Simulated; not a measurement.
# Gate voltage at the highest density: 2H-WSSe bilayer, 2H (AA')

A layer charged from two gates alike needs a voltage that grows with the carrier density; the slope is e over the total capacitance.

Set-up. Plane waves with PAW datasets (the program's set soft_2), PBE-D3(BJ); isolated slab, charged sheets 5 Å from the outer atoms behind model barriers, atoms held, Fermi-Dirac smearing of 0.05 eV. The voltage is that of the gates (their mean) against the layer's Fermi level, from the uncharged case, which has a gap of 1.01 eV.

| run | added electrons (10¹³ per cm²) | gate voltage (V) |
| --- | --- | --- |
| run 1 | −1.00 | −0.80 |
| run 2 | −2.00 | −1.22 |
| run 3 | −4.00 | −2.01 |
| run 4 | −7.00 | −3.18 |
| run 5 | −11.00 | ? |

Q: Estimate the withheld value from the rows shown.

A least-squares line through the 4 rows shown has slope 0.3955 and intercept −0.4182; no row lies more than 0.01 V off it. The capacitance is 1.602/0.3955 = 4.05 µF/cm², against 3.54 µF/cm² for plates 5 Å apart in vacuum on both sides; it is the larger, as where the added charge has its centre outside the outer atoms (not examined here). The intercept is mostly the shift of the Fermi level from inside the gap to the band edge. At −11.00 it gives 0.3955 × (−11.00) + (−0.4182) = −4.77 V, beyond the rows fitted. Rounding and scatter of the rows alone allow about ±0.034 V there.

The run itself gives −4.74 V: a miss of +0.03 V, or 0.6 % of the value. The capacitance rises a little towards the highest density.

**Limits.** The gates are model sheets, not atoms, and low densities sample few k-points. Spin-orbit coupling is left out, which changes the bands of elements this heavy.

Wall times in the study that this comes from, which may hold more runs than are used here (PBE-D3(BJ), WSeS, 6 atoms, cutoff 420 eV), all on 4 threads of Arm Neoverse V2, shared host:

| run | charge | k-mesh | wall time |
| --- | --- | --- | --- |
| cell relaxation | 0 | 12×12×1 | 82 s |
| SCF, bands and DOS | 0 | 36×36×1 | 1.9 min |
| SCF | +0.00897 | 36×36×1 | 2.1 min |
| SCF | +0.01794 | 36×36×1 | 1.9 min |
| SCF | +0.035878 | 36×36×1 | 1.9 min |
| SCF | +0.062788 | 36×36×1 | 2 min |
| SCF | +0.098666 | 36×36×1 | 1.8 min |
| SCF, bands and DOS | -0.01794 | 36×36×1 | 1.9 min |
| SCF, bands and DOS | -0.053818 | 36×36×1 | 1.8 min |
| relaxation of atoms | -0.053818 | 18×18×1 | 57 s |
| relaxation of atoms | -0.01794 | 18×18×1 | 65 s |
